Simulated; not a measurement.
# Phonon-limited resistivity of MnS (Fm-3m), part 2 of 5

Aim: how strongly do electrons couple to phonons in MnS (Fm-3m), and what resistivity does that give?

DFT PBE, scalar-relativistic, plane waves, PAW.

So far. Step 2 (Relaxation): The largest force is now zero by symmetry and the largest stress component 0.019 GPa, small enough for phonons. The relaxed cell has a = 5.117 Å (conventional setting).

**3. Phonons: q 2×2×2, k 6×6×6**

Before any scattering is computed, the phonons show whether the structure is a minimum.

The input, input.yaml:

```yaml
crystal:
  lattice:
    - [0.0, 2.5585745009, 2.5585745009]
    - [2.5585745009, 0.0, 2.5585745009]
    - [2.5585745009, 2.5585745009, 0.0]
  atoms:
    - { symbol: Mn, position: [0.0, 0.0, 0.0], spin: 4.5 }
    - { symbol: S, position: [0.5, 0.5, 0.5], spin: 0.16 }
kpoints:
  mp_grid: { grid: [6, 6, 6] }
hamiltonian:
  xc: pbe
scf:
  occupations: { method: gaussian, width: 0.15 }
output:
  eigenvalues: true
  populations: true
magnetization:
  spin_polarized: true
phonons:
  method: dfpt
  qmesh: [2, 2, 2]
  temperatures: { t_max: 1000, t_step: 50 }
  qpath:
    path:
      - [[0.0, 0.0, 0.0], [0.5, 0.0, 0.5], [0.625, 0.25, 0.625]]
      - [[0.375, 0.375, 0.75], [0.0, 0.0, 0.0], [0.5, 0.5, 0.5], [0.5, 0.25, 0.75], [0.5, 0.0, 0.5]]
    npoints: 10
```

Launch:

```sh
$ dft run input.yaml --threads 4 --pin off --max-ram 10240MiB --backend cpu --events-out ev --progress --plain --runs-dir out
```

Numbers of over 12 decimals in the logs are rounded to 6 here.

The log of the run:

```text
[...]
Crystal: 2 atoms, lattice volume = 33.498 Å³
Basis set: ecut = 420 eV, 645 PW (Γ), exchange–correlation on 50×50×50 points (8 copies of the dense FFT grid, shifted against one another)
Bands: 17, of which v1, the nominal top of the filled ones, is band 11 counted from 1 (10 counted from 0)
Symmetry: 48 space group operations
[...]
k-points: 16 of 216
[...]
Starting moments: Σ|m| = 4.66 μB on 2 of 2 sites
[...]
SCF 1 converged in 10 iterations: F = -4801.864171 eV  dr2 = 2.90e-9
[...]
a single point of the input's cell can leave the moments in the input for a lower state (scf.lower_state_search): this run first made a single point of its cell. This run's own SCFs start from the density of the state that the single point found, with the moments in the input. The single point stayed on the moments in the input.
[...]
Stability of the state it starts from, as read at its close in the collinear treatment: not read negative (Ritz values of 1 − χ₀K, real part plus size of imaginary part, from 0.69 to 1.0, by its mixing steps under the symmetry group of the SCF that read it); its run was given moments
[...]
SCF iter   1: F=—  HF=-4801.864171 eV  |F-HF|=—  |Δ(HF+E_count)|=         —  Δρ=7.73e-7 (↑7.73e-7 ↓6.95e-7)  dr2=7.01e-10  dr2_m=5.55e-12  M=4.530 μB ∫|m|=4.530 μB  β_m=0.65  ethr=4.34e-8  ⟨swp⟩=3.0  Hψ=4182  notcnv=0
eigensolver tolerance schedule: the retry pair's looser diagonalisation over-reported the residual by 13010.98 of it (diagonalisation noise at 0.22 of the residual, at the tolerance the schedule requests for it); recorded, not acted on — ethr = c·dr2/N_el stays at c = 1.0e-1
[...]
SCF iter   2: F=—  HF=-4801.864171 eV  |F-HF|=—  |Δ(HF+E_count)|=   1.46e-7  Δρ=2.83e-7 (↑2.83e-7 ↓2.48e-7)  dr2=3.37e-11  dr2_m=7.52e-12  M=4.530 μB ∫|m|=4.530 μB  β_m=0.50  ethr=3.34e-12  ⟨swp⟩=2.2  Hψ=925  notcnv=0
[...]
SCF iter   5: F=-4801.864171 eV  HF=-4801.864171 eV  |F-HF|=9.09e-13  |Δ(HF+E_count)|=  1.82e-12  Δρ=4.40e-8 (↑2.68e-8 ↓4.40e-8)  dr2=4.71e-13  dr2_m=3.41e-13  M=4.530 μB ∫|m|=4.530 μB  ethr=1.00e-12  ⟨swp⟩=3.1  Hψ=1902  notcnv=0
SCF 2 converged in 5 iterations: F = -4801.864171 eV  dr2 = 4.71e-13
[...]
SCF iter   3: F=-4801.864171 eV  HF=-4801.864171 eV  |F-HF|=0.00e0  |Δ(HF+E_count)|=  1.82e-12  Δρ=2.94e-8 (↑2.05e-8 ↓2.94e-8)  dr2=3.80e-13  dr2_m=4.27e-14  M=4.530 μB ∫|m|=4.530 μB  ethr=1.00e-12  ⟨swp⟩=1.1  Hψ=1222  notcnv=0
SCF 3 converged in 3 iterations: F = -4801.864171 eV  dr2 = 3.80e-13
phonons: the bands overlap, so this run is a metal and interpolates without the dipole-dipole term. If the crystal is really an insulator or semiconductor, its LO-TO splitting is missing
NSCF: frozen V_eff on 16 k-points
[...]
DFPT response loops at q = (0, 0, 0) (fractional): preconditioner auto → Kerker (q_TF=auto, 2.524 Å⁻¹) (partly filled bands, converged f_vac=0.000); β = 1.00, the filter's whole step (`scf.mixing.beta` (0.30) is not read by the response loops under this deck's `scf.mixing.preconditioner`; to damp them name `kerker` or `kerker_dos`, under which they read `scf.mixing.beta`, and type it under 1.00, their step now; both keys bind the ground state too); Anderson in place of MSR1
[...]
SCF converged after 5 iterations
Magnetization: 4.5301 μB (12.7651 up, 8.2349 down)
Absolute magnetization: 4.5304 μB (∫|ρ↑−ρ↓|, with the PAW one-centre terms)
[...]
Per-site moments (μB) at R_I (Å): [(4.060252, 1.055412), (0.123249, 1.055412)]
Free energy (F): -4801.864171 eV
[...]
Internal energy: -4801.853629 eV  (E = F + TS)
E sigma→0 (E₀):  -4801.858900 eV
Entropy (-TS):   -0.010542 eV (-5.271 meV/atom)
Fermi energy:    11.176696 eV
[...]
--- Band table (eV; the first three rows and the last of 32) ---
  k-point 0 ↑: bands = [... 7 lower, 7.7729, 7.8752, 7.8752, 9.1662, 9.1662, 9.1662, 13.2323, 19.7408, ... 2 higher]
  k-point 1 ↑: bands = [... 7 lower, 7.1280, 7.9233, 7.9233, 8.5964, 10.0523, 10.0523, 14.5763, 18.3026, ... 2 higher]
  k-point 2 ↑: bands = [... 7 lower, 6.3621, 8.2132, 8.2132, 8.6416, 11.1958, 11.1958, 14.5732, 17.4191, ... 2 higher]
  k-point 15 ↓: bands = [... 7 lower, 6.9253, 11.3624, 12.2220, 12.4589, 12.6407, 12.6845, 15.6591, 18.4475, ... 2 higher]
--- Phonons (Γ-DFPT): 2 representative perturbations + reference (Σ response iterations 10) ---
  ASR residual: 1.845e-5 → 0.000e0 eV/Å²; symmetrization residual: 4.627e-11 eV/Å²
  ASR residual per site (eV/Å²): 1.84e-5 6.47e-6
  Γ frequencies (cm⁻¹): 0.00 0.00 0.00 215.72 215.72 215.72
--- Phonons (arbitrary-q DFPT): 3 irreducible q on the 2×2×2 mesh ---
  q = [0.0000, 0.0000, 0.0000] (star 1, of the zone-centre solve; hermiticity 2.67e-11, symmetrization 1.56e-12): -0.00 0.00 0.00 215.72 215.72 215.72
  q = [0.0000, 0.0000, -0.5000] (star 4, 2 solved perturbations on 68 of 216 k-point pairs; hermiticity 2.02e-13, symmetrization 7.47e-13): 133.35 133.35 159.89 159.89 199.42 266.78
  q = [0.0000, -0.5000, -0.5000] (star 3, 4 solved perturbations in 152 linear systems a pass and spin channel, the states on 46 of 216 k-point pairs; hermiticity 2.94e-7, symmetrization 6.03e-13): 91.89 91.89 118.27 241.52 241.52 273.77
  sum rule: each row above includes the acoustic sum rule's correction from the zone centre's row sums; it moved no ω² by more than (0.30 cm⁻¹)²
  mesh force constants: q→R imaginary residual 3.45e-17; ASR residual 1.845e-5 → 0.000e0 eV/Å²; symmetrization residual 1.776e-15 eV/Å²
  interpolated dispersion: 62 rows × 6 modes
  density of states and harmonic sums: on the 22×22×22 q-mesh, interpolated from the force constants of a 2×2×2 supercell (no non-analytic term)
  largest difference from the sums on the solved wave vectors: F 7.05e-2 eV, S 1.03e-4 and C_V 3.23e-5 eV/K
  zero-point energy: 0.064045 eV/cell   skipped modes (ω ≤ 0): 3   left out of the sums: 4.70e-5 of the cell's modes: C_V's classical limit lies that fraction below 3 k_B per atom; for a crystal, a wire or a layer, F and S can be off by more, and a phonons.interpolated_qmesh denser along its periods is the remedy for the sampling
--- Löwdin populations: 2 sites ---
  site symbol       q [e]    m [muB]
     0     Mn     14.0466     4.3013
     1      S      6.7931     0.1966
  spilling = 0.007630 (of n_electrons = 21.000000)
```

The job ended after 10 s (4 threads of Arm Neoverse V2, shared host; peak memory 0.7 GiB; 36 s of CPU time).

Numbers from this step:

```
magnetization                                                                  : 4.530 μB
absolute magnetization                                                         : 4.530 μB
site moments                                                                   : 4.060, 0.1232 μB
zero point energy                                                              : 0.06405 eV/cell
share of imaginary modes in the plain interpolation between solved wavevectors : 0
highest frequency, solved or plainly interpolated                              : 273.8 cm⁻¹
Debye temperature (second moment)                                              : 339 K
```

Solved on the 2×2×2 mesh alone; all other wavevectors are interpolated. The phonon branches at the labelled points (cm⁻¹):

```tsv
point	branch 1	branch 2	branch 3	branch 4	branch 5	branch 6
Γ	0	0	0	216	216	216
halfway	75	75	141	218	225	225
X	92	92	118	242	242	274
halfway	95	107	119	235	243	270
U	104	121	138	216	246	260
jump to K	104	121	138	216	246	260
halfway	86	100	157	179	226	236
Γ	0	0	0	216	216	216
halfway	76	76	142	198	198	242
L	133	133	160	160	199	267
halfway	119	121	165	189	221	262
W	116	116	142	215	253	253
halfway	101	116	120	230	244	267
X	92	92	118	242	242	274
```

The phonon branches as a text plot (rows in cm⁻¹):

```
    268 |           *****                       ******       ****
    257 |         **     ***                  **      *******
    245 |        *  ************            **          *  ******
    234 |       ****   **    *****         *           *      *
    222 |  *****         *      ******  ***           *     **
    211 |******           *         *******          *   ***
    200 |                  *      **       **   *****  **
    188 |                   *    *           * *      *
    177 |                    ** *             **    **
    165 |                   *  *             *  *******
    154 |                  *    *                      **
    143 |      **         *                 *            ***
    131 |    **  ***     *       *              *****       *
    120 |           ************           *   *    *************
    108 |   *          *  ** **   **          *            ****
     97 |           ******     **                             ***
     86 |       ****            *         *  *
     74 |  *   *                 *  *       *
     63 |    **                   **     * *
     51 |   *                     **      *
     40 | *                         **
     29 |  *                            **
     17 | *                          *  *
      6 |*                            **
         Γ           X  U|K            Γ         L        W     X
```

Lowest modes at the softest wavevector of the mesh. The modes at q = (0.000, 0.500, 0.500) (shares of kinetic energy by element, %):

```tsv
mode	frequency (cm⁻¹)	Mn %	S %
1	91.9	81	19
2	91.9	81	19
3	118.3	92	8
4	241.5	19	81
5	241.5	19	81
6	273.8	8	92
```

Displacements in mode 2 (91.9 cm⁻¹), the largest set to 1, in the home cell:
```
Mn1  0.00 -0.42  1.00
S2   0.00  0.26 -0.62
```

Displacements in mode 6 (273.8 cm⁻¹), the largest set to 1, in the home cell:
```
Mn1  0.22  0.00  0.00
S2  -1.00  0.00  0.00
```

Among the solved wavevectors the lowest mode, translations apart, is 91.9 cm⁻¹, so these are real on this k mesh.

**4. Electron–phonon run: q 2×2×2, k 6×6×6, scattering 8×8×8**

A first run on coarse meshes.

Edit input.yaml of step 3 so:

```diff
@@ -28 +28,5 @@
     npoints: 10
+  electrical_resistivity:
+    mesh: [8, 8, 8]
+    temperatures: [20.0, 50.0, 77.0, 100.0, 150.0, 200.0, 300.0, 400.0, 600.0, 800.0]
+  electron_occupations: "off"
```

The log of the run:

```text
[...]
Crystal: 2 atoms, lattice volume = 33.498 Å³
Basis set: ecut = 420 eV, 645 PW (Γ), exchange–correlation on 50×50×50 points (8 copies of the dense FFT grid, shifted against one another)
Bands: 17, of which v1, the nominal top of the filled ones, is band 11 counted from 1 (10 counted from 0)
Symmetry: 48 space group operations
[...]
k-points: 16 of 216
[...]
Starting moments: Σ|m| = 4.66 μB on 2 of 2 sites
[...]
SCF 1 converged in 10 iterations: F = -4801.864171 eV  dr2 = 2.90e-9
[...]
SCF iter   5: F=-4801.864171 eV  HF=-4801.864171 eV  |F-HF|=9.09e-13  |Δ(HF+E_count)|=  1.82e-12  Δρ=4.40e-8 (↑2.68e-8 ↓4.40e-8)  dr2=4.71e-13  dr2_m=3.41e-13  M=4.530 μB ∫|m|=4.530 μB  ethr=1.00e-12  ⟨swp⟩=3.1  Hψ=1902  notcnv=0
SCF 2 converged in 5 iterations: F = -4801.864171 eV  dr2 = 4.71e-13
[...]
SCF iter   3: F=-4801.864171 eV  HF=-4801.864171 eV  |F-HF|=0.00e0  |Δ(HF+E_count)|=  1.82e-12  Δρ=2.94e-8 (↑2.05e-8 ↓2.94e-8)  dr2=3.80e-13  dr2_m=4.27e-14  M=4.530 μB ∫|m|=4.530 μB  ethr=1.00e-12  ⟨swp⟩=1.1  Hψ=1222  notcnv=0
SCF 3 converged in 3 iterations: F = -4801.864171 eV  dr2 = 3.80e-13
[...]
SCF iter   5: F=-4801.864171 eV  HF=-4801.864171 eV  |F-HF|=9.09e-13  |Δ(HF+E_count)|=  1.82e-12  Δρ=4.41e-8 (↑2.54e-8 ↓4.41e-8)  dr2=4.97e-13  dr2_m=3.26e-13  M=4.530 μB ∫|m|=4.530 μB  ethr=1.00e-12  ⟨swp⟩=1.2  Hψ=1249  notcnv=0
SCF 4 converged in 5 iterations: F = -4801.864171 eV  dr2 = 4.97e-13
[...]
SCF converged after 5 iterations
Magnetization: 4.5301 μB (12.7651 up, 8.2349 down)
Absolute magnetization: 4.5304 μB (∫|ρ↑−ρ↓|, with the PAW one-centre terms)
[...]
Per-site moments (μB) at R_I (Å): [(4.060252, 1.055412), (0.123249, 1.055412)]
Free energy (F): -4801.864171 eV
[...]
Internal energy: -4801.853629 eV  (E = F + TS)
E sigma→0 (E₀):  -4801.858900 eV
Entropy (-TS):   -0.010542 eV (-5.271 meV/atom)
Fermi energy:    11.176696 eV
[...]
--- Band table (eV; the first three rows and the last of 32) ---
  k-point 0 ↑: bands = [... 7 lower, 7.7729, 7.8752, 7.8752, 9.1662, 9.1662, 9.1662, 13.2323, 19.7408, ... 2 higher]
  k-point 1 ↑: bands = [... 7 lower, 7.1280, 7.9233, 7.9233, 8.5964, 10.0523, 10.0523, 14.5763, 18.3026, ... 2 higher]
  k-point 2 ↑: bands = [... 7 lower, 6.3621, 8.2132, 8.2132, 8.6416, 11.1958, 11.1958, 14.5732, 17.4191, ... 2 higher]
  k-point 15 ↓: bands = [... 7 lower, 6.9253, 11.3624, 12.2220, 12.4589, 12.6407, 12.6845, 15.6591, 18.4475, ... 2 higher]
[...]
ASR residual: 1.722e-5 → 0.000e0 eV/Å²; symmetrization residual: 3.002e-11 eV/Å²
  ASR residual per site (eV/Å²): 1.72e-5 6.59e-6
  Γ frequencies (cm⁻¹): 0.00 0.00 0.00 215.72 215.72 215.72
--- Phonons (arbitrary-q DFPT): 3 irreducible q on the 2×2×2 mesh ---
[...]
interpolated dispersion: 62 rows × 6 modes
[...]
--- Electrical resistivity: potentials and phonons of a 2×2×2 supercell ---
  scattering by harmonic phonons alone, with no dipole-dipole term; scattering by other electrons, impurities, surfaces and spin disorder is left out, and so is spin–orbit coupling
  the resistivity is that of a variational response, whose dependence on the energy is improved iteratively
  at the Fermi level of each mesh (of a tensor a third of its trace):
           mesh   spin    states/(eV spin)  plasma energy (eV)         λ      λ_tr    ħω_log (meV)
          8×8×8     up              0.4647              3.7838    0.3944    0.4574          17.772
          8×8×8   down              0.4711              2.9133    0.3308    0.4110          18.616
          4×4×4     up              0.3499              2.7242    0.2245    0.3603          18.288
          4×4×4   down              0.4162              2.5003    0.2465    0.3085          18.882
  resistivity on the deck's mesh, µΩ·cm:
     T (K)       trace/3  mesh converged            xx            yy            zz    lowest order   relaxation time
     20.00     1.2161e-2              no     1.2161e-2     1.2161e-2     1.2161e-2       2.4817e-2         1.4547e-2
     50.00     7.0783e-1              no     7.0783e-1     7.0783e-1     7.0783e-1        1.0001e0         7.2511e-1
     77.00      2.4422e0              no      2.4422e0      2.4422e0      2.4422e0        2.9428e0          2.3251e0
    100.00      4.3901e0              no      4.3901e0      4.3901e0      4.3901e0        4.9111e0          4.0245e0
    150.00      8.9171e0              no      8.9171e0      8.9171e0      8.9171e0        9.3368e0          7.9006e0
    200.00      1.3297e1              no      1.3297e1      1.3297e1      1.3297e1        1.3667e1          1.1661e1
    300.00      2.1622e1              no      2.1622e1      2.1622e1      2.1622e1        2.2064e1          1.8851e1
    400.00      2.9698e1              no      2.9698e1      2.9698e1      2.9698e1        3.0339e1          2.5852e1
    600.00      4.5672e1              no      4.5672e1      4.5672e1      4.5672e1        4.7022e1          3.9723e1
    800.00      6.1669e1              no      6.1669e1      6.1669e1      6.1669e1        6.4204e1          5.3626e1
  mean free path at 20 K (of a tensor a third of its trace): 15883 nm by what each carries, 10329 by the Fermi surface alone
  Hall coefficient in a weak field at 20 K (a third of the trace): -4.207e-10 m³/C (how far it moves between the two finest meshes is not known); by each state's relaxation time: -4.397e-10 m³/C; by a constant relaxation time: 5.144e-11 m³/C
[...]
the resistivity times a path that all electrons share, by the Fermi surface of the deck's mesh alone (a third of the trace): 1.256e-15 Ω·m²
  not converged in the mesh (λ; λ_tr; the resistivity at 20 K by 22.89 %; the resistivity at 50 K by 17.24 %; the resistivity at 77 K by 22.24 %; the resistivity at 100 K by 23.45 %; the resistivity at 150 K by 24.46 %; the resistivity at 200 K by 25.38 %; the resistivity at 300 K by 26.57 %; the resistivity at 400 K by 26.32 %; the resistivity at 600 K by 26.17 %; the resistivity at 800 K by 24.99 %): between neighb [...]
  vibrations of 8 cells: unjudged by the run; compare a larger repeat
  the changes of the potential over all sites missed a rigid shift's by 0.00 % (the site terms' by 0.01 %)
  between the force constants' wavevectors the phonons are obtained by Fourier interpolation alone: phonons.electron_occupations is off
--- Löwdin populations: 2 sites ---
  site symbol       q [e]    m [muB]
     0     Mn     14.0466     4.3013
     1      S      6.7931     0.1966
  spilling = 0.007630 (of n_electrons = 21.000000)
```

It took 20 s on 4 threads; peak memory 0.7 GiB; 72 s of CPU time.

This step gave:

* resistivity at 300 K: 21.62 μΩ cm
* resistivity times mean free path: 12.56, 12.56, 12.56 × 10⁻¹⁶ Ω m² (xx, yy, zz)
* coupling λ by branch: 0.0584, 0.07, 0.0969, 0.0608, 0.0339, 0.0424 (branches by rank of frequency)
* coupling constant λ, spin up: 0.3944
* coupling constant λ, spin down: 0.3308
* log mean phonon energy ħω_log, spin up: 17.77 meV
* log mean phonon energy ħω_log, spin down: 18.62 meV
* density of states at the Fermi level, spin up: 0.4647 states/eV a spin and cell
* density of states at the Fermi level, spin down: 0.4711 states/eV a spin and cell
* transport coupling constant λ_tr, spin up: 0.4574, 0.4574, 0.4574 (xx, yy, zz)
* transport coupling constant λ_tr, spin down: 0.411, 0.411, 0.411 (xx, yy, zz)
* Drude plasma energy, spin up: 3.784, 3.784, 3.784 eV (xx, yy, zz)
* Drude plasma energy, spin down: 2.913, 2.913, 2.913 eV (xx, yy, zz)

One curve a spin channel. Eliashberg function α²F against phonon energy:

```tsv
phonon energy (meV)	α²F up	α²F tr up	α²F down	α²F tr down
2	1.0e-4	1.0e-4	4.2e-6	0
4	0.00199	9.2e-4	7.2e-4	1.6e-4
6	0.0104	0.00695	0.00365	0.00124
8	0.0208	0.0206	0.00853	0.00557
10	0.0421	0.0462	0.0240	0.0199
12	0.159	0.126	0.0673	0.0618
14	0.258	0.247	0.156	0.171
16	0.0837	0.0732	0.101	0.124
18	0.0963	0.103	0.291	0.429
20	0.132	0.213	0.298	0.469
22	0.0413	0.0710	0.0603	0.103
24	0.175	0.270	0.134	0.170
26	0.215	0.289	0.134	0.151
28	0.227	0.273	0.143	0.144
30	0.300	0.397	0.211	0.208
32	0.303	0.460	0.167	0.196
```

By its own test the run is not converged in the mesh. λ = 0.362 and 21.6 μΩ cm at 300 K. The run's own test puts 27 % between its two finest meshes on the component of the resistivity at 300 K that moves most, so it is not converged. By the run's own test λ of one spin channel moves by 43 % between its two finest scattering meshes.

[end of part 2 of 5]

[Logs are printed without paths, hosts, clocks, repeated set-up lines and the standing remarks that a program may print on its own settings, such as how far it seeks lower states.]

[Hosts, paths, dates, database ids (printed as entryN), source tags and the programs' standing remarks are cut or masked in the printed files.]
